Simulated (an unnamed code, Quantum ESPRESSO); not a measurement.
# Mo (Im-3m): electron–phonon coupling with Quantum ESPRESSO

Wanted: phonons, linewidths and couplings of Mo (Im-3m) from a second program.

Method: DFT PBE, scalar-relativistic, plane waves, PAW; PAW set soft_1, in the first sound run; inputs show where later runs differ, in the unnamed code and Quantum ESPRESSO 7.5.

## (1) Starting point

It takes space group Im-3m (No. 229, cubic). The conventional cell has a = 3.147 Å, b = 3.147 Å, c = 3.147 Å, α = 90.00°, β = 90.00°, γ = 90.00°. Nearest to Mo lie 8 Mo at 2.73 Å.

## (2) Relaxation

The structure is brought to rest under this functional.

Input file input.yaml:

```yaml
crystal:
  lattice:
    - [-1.573415, 1.573415, 1.573415]
    - [1.573415, -1.573415, 1.573415]
    - [1.573415, 1.573415, -1.573415]
  atoms:
    - { symbol: Mo, position: [0.0, 0.0, 0.0] }
kpoints:
  mp_grid: { grid: [14, 14, 14] }
hamiltonian:
  xc: pbe
  pseudopotentials: { kind: paw, paw: { folder: soft_1 } }
scf:
  occupations: { method: gaussian, width: 0.1 }
output:
  forces: true
  stress: true
  eigenvalues: true
relax:
  adjacent_minimum: "off"
  f_tol: 0.005
  max_steps: 80
  cell: { stress_tol: 0.05 }
```

Started as:

```sh
$ dft run input.yaml --threads 4 --pin off --max-ram 12288MiB --backend cpu --events-out ev --progress --plain --runs-dir out
```

Numbers of over 12 decimals in the logs are rounded to 6 here.

Log:

```text
[the first part of the log is left out]
  E_local      = -778.715267  (includes V_loc(G=0)·N_el)
  E_nonlocal   = 147.875600
  E_hartree    = 264.458110
  E_xc         = -176.210211
  E_vxc        = -219.682257  (∫ρ·V_xc dr)
  E_paw        = -3211.695320  (= ΣΔE_a)
  E_vpaw       = -159.587877  (= ΣTr[D̂ρ^β])
  E_aug_tail   = 0.000049  (compensation charges beyond the density's cutoff)
  E_ewald      = -1623.476075
  E_smearing   = -0.006245  (= −TS)
  E_closure    = 0.000000  (closes the sum)
  Σ components = -4956.045893   (vs F -4956.045893, Δ=0.00e0)
--- Forces (eV/Å), atoms counted from 1 ---
  atom   1  Mo    -0.00000000     0.00000000    -0.00000000
  max |Σ_I F_I| component: 1.23e-31 eV/Å
--- Stress (GPa, compression-positive) ---
       -0.000097       0.000000      -0.000000
       -0.000000      -0.000097       0.000000
       -0.000000      -0.000000      -0.000097
  P = ⅓ Tr σ = -0.0001 GPa (-0.001 kbar)
--- Band table (eV; the first three rows and the last of 104) ---
  k-point 0: bands = ["-40.5279", "-13.8106", "-13.8106", "-13.8106", "13.5876", "19.4232", "19.4232", "19.4232", "22.4013", "22.4013", "35.4554"]
  k-point 1: bands = ["-40.5157", "-13.8818", "-13.8327", "-13.8111", "13.8092", "19.2995", "19.4021", "19.6314", "22.2239", "22.4053", "35.6151"]
  k-point 2: bands = ["-40.4814", "-14.0784", "-13.8939", "-13.8125", "14.4190", "18.9715", "19.3011", "20.2414", "21.9098", "22.4298", "35.9178"]
  k-point 103: bands = ["-40.0996", "-14.7391", "-14.7391", "-14.7391", "15.4301", "15.4301", "24.6661", "24.6661", "24.6661", "29.7352", "29.7352"]
--- Relaxed structure (4 steps of the walk, 3 accepted, 1 SCFs on fresh bases) ---
  F+E_penalty+E_count = -4956.04589319 eV   max|allowed force component| = 0.000e0 eV/Å   (the final SCF, on the basis selected at the relaxed cell)
  cell:  # Å, volume = 15.8269 Å³
    - [-1.581656, 1.581656, 1.581656]
    - [1.581656, -1.581656, 1.581656]
    - [1.581656, 1.581656, -1.581656]
  atoms:
    - { symbol: Mo, position: [0.0, 0.0, 0.0] }
```

It took 1.3 s on 4 threads of Intel Xeon Platinum 8559C (Emerald Rapids), shared host; peak memory 0.34 GiB.

Step by step:

```
step  energy less that of the first step (eV)  largest force component (eV/Å)  pressure (GPa)  volume (Å³)
   1                                   0.0000                          0.0000            4.20        15.58
   2                                   0.0083                          0.0000           -7.33        16.31
   3                                  -0.0031                          0.0000           -0.19        15.84
   4                                  -0.0031                          0.0000            0.00        15.83
   5                                  -0.0032                          0.0000            0.00        15.83
```

The log counts 1 steps on a newly chosen plane-wave basis, not all of them marked here; energy and pressure can jump at such steps. Relaxation step 2 was tried and not accepted.

```
conventional cell, symmetrised  before  after  change
                         a (Å)   3.147  3.163  +0.5 %
                         b (Å)   3.147  3.163  +0.5 %
                         c (Å)   3.147  3.163  +0.5 %
              volume (Å³/atom)   15.58  15.83  +1.6 %
```

The relaxed structure:

```xyz
1
Lattice="-1.5817 1.5817 1.5817 1.5817 -1.5817 1.5817 1.5817 1.5817 -1.5817" Properties=species:S:1:pos:R:3 pbc="T T T"
Mo    0.0000    0.0000    0.0000
```

This step gave:

| Property | Result |
| --- | --- |
| pressure | -9.66e-5 GPa |
| volume per atom | 15.83 Å³/atom |
| metallic on mesh | yes |
| gap on the k-mesh | 0 eV |

The largest force is now zero by symmetry and the largest stress component 9.7e-5 GPa.

## (3) Second program, ground state

ph.x needs a tightly converged ground state on the same k mesh; the cell is that of the step before.

This step: DFT PBE, scalar-relativistic, plane waves, GBRV ultrasoft pseudopotentials (Quantum ESPRESSO 7.5).

Input file pw.in:

```
 &control
    calculation='scf',
    prefix='x',
    outdir='./tmp',
    pseudo_dir='./pseudo',
    tprnfor=.true.,
    tstress=.true.,
 /
 &system
    ibrav=0,
    nat=1,
    ntyp=1,
    ecutwfc=45.0,
    ecutrho=360.0,
    occupations='smearing',
    smearing='fd',
    degauss=0.00734986,
    nbnd=14,
 /
 &electrons
    conv_thr=1.0d-11,
    mixing_beta=0.5,
 /
ATOMIC_SPECIES
 Mo     95.9500  Mo.upf
CELL_PARAMETERS angstrom
    -1.581655524    1.581655524    1.581655524
     1.581655524   -1.581655524    1.581655524
     1.581655524    1.581655524   -1.581655524
ATOMIC_POSITIONS crystal
 Mo     0.000000000   0.000000000   0.000000000
K_POINTS automatic
 12 12 12 0 0 0
```

Started as:

```sh
$ OMP_NUM_THREADS=1 mpirun -n 4 pw.x -nk 4 -in pw.in > pw.x.log
```

Log:

```text
Program PWSCF v.7.5

     This program is part of the open-source Quantum ESPRESSO suite
     for quantum simulation of materials; please cite
         "P. Giannozzi et al., J. Phys.:Condens. Matter 21 395502 (2009);
         "P. Giannozzi et al., J. Phys.:Condens. Matter 29 465901 (2017);
         "P. Giannozzi et al., J. Chem. Phys. 152 154105 (2020);
     in publications or presentations arising from this work. More details at

     Message from routine setup:
     using ibrav=0 with symmetry is DISCOURAGED, use correct ibrav instead

     G-vector sticks info
     --------------------
     sticks:   dense  smooth     PW     G-vecs:    dense   smooth      PW
     Sum         723     363    139                12215     4321    1061

     Using Slab Decomposition

     bravais-lattice index     =            0
     lattice parameter (alat)  =       5.1769  a.u.
     unit-cell volume          =     106.8052 (a.u.)^3
     number of atoms/cell      =            1
     number of atomic types    =            1
     number of electrons       =        14.00
     number of Kohn-Sham states=           14
     kinetic-energy cutoff     =      45.0000  Ry
     charge density cutoff     =     360.0000  Ry
     scf convergence threshold =      1.0E-11
     mixing beta               =       0.5000
     number of iterations used =            8  plain     mixing
     Exchange-correlation= SLA  PW   PBE  PBE
                           (   1   4   3   4   0   0   0)

     celldm(1)=   5.176919  celldm(2)=   0.000000  celldm(3)=   0.000000
     celldm(4)=   0.000000  celldm(5)=   0.000000  celldm(6)=   0.000000

     crystal axes: (cart. coord. in units of alat)
               a(1) = (  -0.577350   0.577350   0.577350 )
               a(2) = (   0.577350  -0.577350   0.577350 )
               a(3) = (   0.577350   0.577350  -0.577350 )

     reciprocal axes: (cart. coord. in units 2 pi/alat)
               b(1) = ( -0.000000  0.866025  0.866025 )
               b(2) = (  0.866025 -0.000000  0.866025 )
               b(3) = (  0.866025  0.866025  0.000000 )

     PseudoPot. # 1 for Mo read from file:
     ./pseudo/Mo.upf
     Pseudo is Ultrasoft + core correction, Zval = 14.0
     Using radial grid of  889 points,  6 beta functions with:
                l(1) =   0
                l(2) =   0
                l(3) =   1
                l(4) =   1
                l(5) =   2
                l(6) =   2
     Q(r) pseudized with  6 coefficients,  rinner =    1.000   1.000   1.000
                                                       1.000   1.000

     atomic species   valence    mass     pseudopotential
     Mo               14.00    95.95000     Mo( 1.00)

     48 Sym. Ops., with inversion, found

   Cartesian axes

     site n.     atom                  positions (alat units)
         1        Mo     tau(   1) = (   0.0000000   0.0000000   0.0000000  )

     number of k points=    72  Fermi-Dirac smearing, width (Ry)=  0.0073
                       cart. coord. in units 2pi/alat
        k(    1) = (   0.0000000   0.0000000   0.0000000), wk =   0.0011574
        k(    2) = (   0.0721688   0.0721688   0.0000000), wk =   0.0138889
        k(    3) = (   0.1443376   0.1443376   0.0000000), wk =   0.0138889
        k(    4) = (   0.2165064   0.2165064   0.0000000), wk =   0.0138889
        k(    5) = (   0.2886751   0.2886751   0.0000000), wk =   0.0138889
        k(    6) = (   0.3608439   0.3608439   0.0000000), wk =   0.0138889
        k(    7) = (  -0.4330127  -0.4330127   0.0000000), wk =   0.0069444
        k(    8) = (   0.1443376   0.0721688   0.0721688), wk =   0.0277778
        k(    9) = (   0.2165064   0.1443376   0.0721688), wk =   0.0555556
        k(   10) = (   0.2886751   0.2165064   0.0721688), wk =   0.0555556
        k(   11) = (   0.3608439   0.2886751   0.0721688), wk =   0.0555556
        k(   12) = (   0.4330127   0.3608439   0.0721688), wk =   0.0555556
        k(   13) = (   0.2886751   0.1443376   0.1443376), wk =   0.0277778
        k(   14) = (   0.3608439   0.2165064   0.1443376), wk =   0.0555556
        k(   15) = (   0.4330127   0.2886751   0.1443376), wk =   0.0555556
        k(   16) = (   0.5051815   0.3608439   0.1443376), wk =   0.0277778
[...]
k(   65) = (  -0.7216878  -0.1443376  -0.1443376), wk =   0.0092593
        k(   66) = (  -0.0000000  -0.0000000   0.5773503), wk =   0.0069444
        k(   67) = (   0.0000000  -0.0721688   0.6495191), wk =   0.0277778
        k(   68) = (  -0.8660254  -0.1443376  -0.1443376), wk =   0.0138889
        k(   69) = (  -0.7938566  -0.0721688  -0.1443376), wk =   0.0277778
        k(   70) = (   0.0000000   0.0000000   0.7216878), wk =   0.0069444
        k(   71) = (  -0.8660254  -0.0721688  -0.0721688), wk =   0.0138889
        k(   72) = (  -0.8660254  -0.8660254  -0.8660254), wk =   0.0011574

     Dense  grid:    12215 G-vectors     FFT dimensions: (  32,  32,  32)

     Smooth grid:     4321 G-vectors     FFT dimensions: (  24,  24,  24)

     Initial potential from superposition of free atoms

     starting charge      13.9989, renormalised to      14.0000
     Starting wfcs are   13 randomized atomic wfcs +    1 random wfcs

     Self-consistent Calculation

     iteration #  1     ecut=    45.00 Ry     beta= 0.50
     Davidson diagonalization with overlap
     ethr =  1.00E-02,  avg # of iterations =  4.7

     Threshold (ethr) on eigenvalues was too large:
     Diagonalizing with lowered threshold

     Davidson diagonalization with overlap
     ethr =  2.79E-04,  avg # of iterations =  1.9

     total energy              =    -139.33426526 Ry
     estimated scf accuracy    <       0.03953975 Ry

     iteration #  2     ecut=    45.00 Ry     beta= 0.50
     Davidson diagonalization with overlap
     ethr =  2.82E-04,  avg # of iterations =  1.9

     total energy              =    -139.34069228 Ry
     estimated scf accuracy    <       0.00139278 Ry

     iteration #  3     ecut=    45.00 Ry     beta= 0.50
     Davidson diagonalization with overlap
     ethr =  9.95E-06,  avg # of iterations =  2.5

     total energy              =    -139.34078347 Ry
     estimated scf accuracy    <       0.00026327 Ry

     iteration #  4     ecut=    45.00 Ry     beta= 0.50
     Davidson diagonalization with overlap
     ethr =  1.88E-06,  avg # of iterations =  1.4

     total energy              =    -139.34078890 Ry
     estimated scf accuracy    <       0.00000165 Ry

     iteration #  5     ecut=    45.00 Ry     beta= 0.50
     Davidson diagonalization with overlap
[...]
23.2569  25.0853  33.3539  33.3897  39.2220  43.6869

          k =-0.4330-0.4330 0.0000 (   546 PWs)   bands (ev):

   -39.9826 -14.8631 -13.9485 -13.5302  15.8285  17.7332  22.6370  22.7303
    23.3468  25.7253  32.5009  32.9728  38.2146  43.0259

          k = 0.1443 0.0722 0.0722 (   557 PWs)   bands (ev):

   -40.1863 -13.7926 -13.5820 -13.5435  14.7352  19.3582  19.4719  20.6249
    22.1377  22.7945  36.4317  37.0554  37.1991  43.2988

          k = 0.2165 0.1443 0.0722 (   549 PWs)   bands (ev):

   -40.1324 -14.0797 -13.6790 -13.5548  15.6351  18.8996  19.2318  21.7411
    21.9457  22.9577  36.5242  37.3757  38.4781  42.7399

          k = 0.2887 0.2165 0.0722 (   550 PWs)   bands (ev):

   -40.0696 -14.3972 -13.8017 -13.5600  16.2809  18.4033  19.4670  22.1200
    23.1172  23.3010  35.3327  36.2940  40.3974  41.9641

          k = 0.3608 0.2887 0.0722 (   547 PWs)   bands (ev):

   -40.0147 -14.6636 -13.9079 -13.5636  16.2464  18.0253  20.5319  22.5154
    23.3589  24.9076  33.8877  34.4600  39.5170  42.8566

          k = 0.4330 0.3608 0.0722 (   541 PWs)   bands (ev):

   -39.9827 -14.8142 -13.9688 -13.5657  16.0613  17.8242  21.5436  22.6664
    23.7127  26.1104  32.5410  33.4509  38.0098  43.1256

          k = 0.2887 0.1443 0.1443 (   544 PWs)   bands (ev):

   -40.0781 -14.3265 -13.7748 -13.6015  16.4698  18.6364  18.8456  21.8561
    23.1180  23.3777  36.0465  36.8038  39.2033  41.3652

          k = 0.3608 0.2165 0.1443 (   546 PWs)   bands (ev):

   -40.0233 -14.5470 -13.9160 -13.6230  16.8300  18.2403  19.2797  22.1109
    23.4062  25.1025  34.4708  35.7477  38.9683  40.6868

          k = 0.4330 0.2887 0.1443 (   549 PWs)   bands (ev):

   -39.9829 -14.6966 -14.0338 -13.6324  16.6707  18.0273  20.1308  22.4743
    23.6138  26.8603  32.7703  34.4018  37.6085  42.2993

          k = 0.5052 0.3608 0.1443 (   540 PWs)   bands (ev):

   -39.9680 -14.7493 -14.0787 -13.6352  16.5633  17.9603  20.5304  22.5718
    23.8306  27.7364  31.8200  33.8793  37.1290  42.7998

          k = 0.4330 0.2165 0.2165 (   539 PWs)   bands (ev):

[...]
k =-0.0000-0.0000 0.1443 (   567 PWs)   bands (ev):

[...]
k = 0.0000-0.0722 0.2165 (   552 PWs)   bands (ev):

[...]
k = 0.0000-0.1443 0.2887 (   545 PWs)   bands (ev):

[...]
k = 0.0722-0.0722 0.2887 (   552 PWs)   bands (ev):

[...]
k =-0.0000-0.2165 0.3608 (   546 PWs)   bands (ev):

[...]
k = 0.0722-0.1443 0.3608 (   549 PWs)   bands (ev):

[...]
k = 0.0000-0.2887 0.4330 (   545 PWs)   bands (ev):

[...]
k = 0.0722-0.2165 0.4330 (   549 PWs)   bands (ev):

[...]
k = 0.1443-0.1443 0.4330 (   545 PWs)   bands (ev):

[...]
k =-0.8660-0.3608-0.3608 (   548 PWs)   bands (ev):

[...]
k =-0.7939-0.2887-0.3608 (   541 PWs)   bands (ev):

[...]
k =-0.7217-0.2165-0.3608 (   544 PWs)   bands (ev):

[...]
k =-0.7217-0.2887-0.2887 (   545 PWs)   bands (ev):

[...]
k =-0.6495-0.2165-0.2887 (   543 PWs)   bands (ev):

[...]
k = 0.2887 0.2887 0.2887 (   535 PWs)   bands (ev):

[...]
k = 0.3608 0.3608 0.2887 (   534 PWs)   bands (ev):

[...]
k = 0.4330 0.4330 0.2887 (   540 PWs)   bands (ev):

[...]
k = 0.0000 0.0000 0.2887 (   555 PWs)   bands (ev):

[...]
k = 0.4330 0.3608 0.3608 (   537 PWs)   bands (ev):

[...]
k = 0.0000-0.0722 0.3608 (   554 PWs)   bands (ev):

[...]
k =-0.0000-0.1443 0.4330 (   549 PWs)   bands (ev):

[...]
k = 0.0722-0.0722 0.4330 (   548 PWs)   bands (ev):

[...]
k = 0.0000-0.2165 0.5052 (   545 PWs)   bands (ev):

[...]
k = 0.0722-0.1443 0.5052 (   550 PWs)   bands (ev):

[...]
k =-0.8660-0.2887-0.2887 (   546 PWs)   bands (ev):

[...]
k =-0.7939-0.2165-0.2887 (   547 PWs)   bands (ev):

[...]
k =-0.7217-0.1443-0.2887 (   541 PWs)   bands (ev):

[...]
k =-0.7217-0.2165-0.2165 (   549 PWs)   bands (ev):

[...]
k = 0.4330 0.4330 0.4330 (   532 PWs)   bands (ev):

[...]
k = 0.0000 0.0000 0.4330 (   554 PWs)   bands (ev):

[...]
k =-0.0000-0.0722 0.5052 (   548 PWs)   bands (ev):

[...]
k = 0.0000-0.1443 0.5774 (   541 PWs)   bands (ev):

[...]
k = 0.0722-0.0722 0.5774 (   535 PWs)   bands (ev):

[...]
k =-0.8660-0.2165-0.2165 (   548 PWs)   bands (ev):

[...]
k =-0.7939-0.1443-0.2165 (   537 PWs)   bands (ev):

[...]
k =-0.7217-0.1443-0.1443 (   535 PWs)   bands (ev):

   -39.8674 -14.4833 -14.4833 -14.0528  16.8975  16.8975  20.3749  23.8778
[...]
k =-0.0000-0.0000 0.5774 (   534 PWs)   bands (ev):

   -39.9001 -14.4046 -14.2093 -14.2093  16.9890  17.2459  21.7615  21.7615
[...]
k = 0.0000-0.0722 0.6495 (   536 PWs)   bands (ev):

   -39.8639 -14.5007 -14.2951 -14.2359  16.5268  16.8425  22.0846  22.3826
[...]
k =-0.8660-0.1443-0.1443 (   540 PWs)   bands (ev):

   -39.8506 -14.5538 -14.3262 -14.2270  16.3757  16.6716  22.0873  22.5538
    25.1569  29.4746  31.0686  33.0097  39.8988  40.5973

          k =-0.7939-0.0722-0.1443 (   535 PWs)   bands (ev):

   -39.8402 -14.4995 -14.4100 -14.2527  16.2680  16.4128  22.2363  23.7036
    24.6935  29.4509  31.7339  31.8805  40.2497  40.8684

          k = 0.0000 0.0000 0.7217 (   534 PWs)   bands (ev):

   -39.8303 -14.4478 -14.3829 -14.3829  16.0525  16.2292  23.6371  23.6371
    24.4879  28.5521  32.0326  32.0326  39.8338  41.1751

          k =-0.8660-0.0722-0.0722 (   526 PWs)   bands (ev):

   -39.8179 -14.4756 -14.4147 -14.3885  15.9140  15.9711  23.9532  24.1500
    25.0271  29.9174  30.4201  31.0784  40.8938  41.1656

          k =-0.8660-0.8660-0.8660 (   490 PWs)   bands (ev):

   -39.8057 -14.4465 -14.4465 -14.4465  15.7328  15.7328  24.9804  24.9804
    24.9804  30.0274  30.0274  30.0274  40.4701  41.4983

     the Fermi energy is    21.0211 ev

!    total energy              =    -139.34079014 Ry
     estimated scf accuracy    <          7.5E-12 Ry
     smearing contrib. (-TS)   =      -0.00099994 Ry
     internal energy E=F+TS    =    -139.33979020 Ry

     The total energy is F=E-TS. E is the sum of the following terms:
     one-electron contribution =     -18.54114245 Ry
     hartree contribution      =      17.87374963 Ry
     xc contribution           =     -19.34910670 Ry
     ewald contribution        =    -119.32329068 Ry

     convergence has been achieved in   8 iterations

     Forces acting on atoms (cartesian axes, Ry/au):

     atom    1 type  1   force =     0.00000000    0.00000000    0.00000000

     Total force =     0.000000     Total SCF correction =     0.000000

     Computing stress (Cartesian axis) and pressure

          total   stress  (Ry/bohr**3)                   (kbar)     P=      -15.39
  -0.00010462   0.00000000  -0.00000000          -15.39        0.00       -0.00
   0.00000000  -0.00010462  -0.00000000            0.00      -15.39       -0.00
   0.00000000   0.00000000  -0.00010462            0.00        0.00      -15.39

     Writing all to output data dir ./tmp/x.save/ :
     XML data file, charge density, pseudopotentials, collected wavefunctions

   JOB DONE.
```

This step gave:

```
pressure : -1.539 GPa
```

With these potentials, mesh and smearing the cell is at -1.5 GPa, so it is not at its own rest, or the cutoff leaves a Pulay stress.

[end of part 1 of 5]

[Logs are printed without paths, hosts, clocks, repeated set-up lines and the standing remarks that a program may print on its own settings, such as how far it seeks lower states.]

[Hosts, paths, dates, database ids (printed as entryN), source tags and the programs' standing remarks are cut or masked in the printed files.]
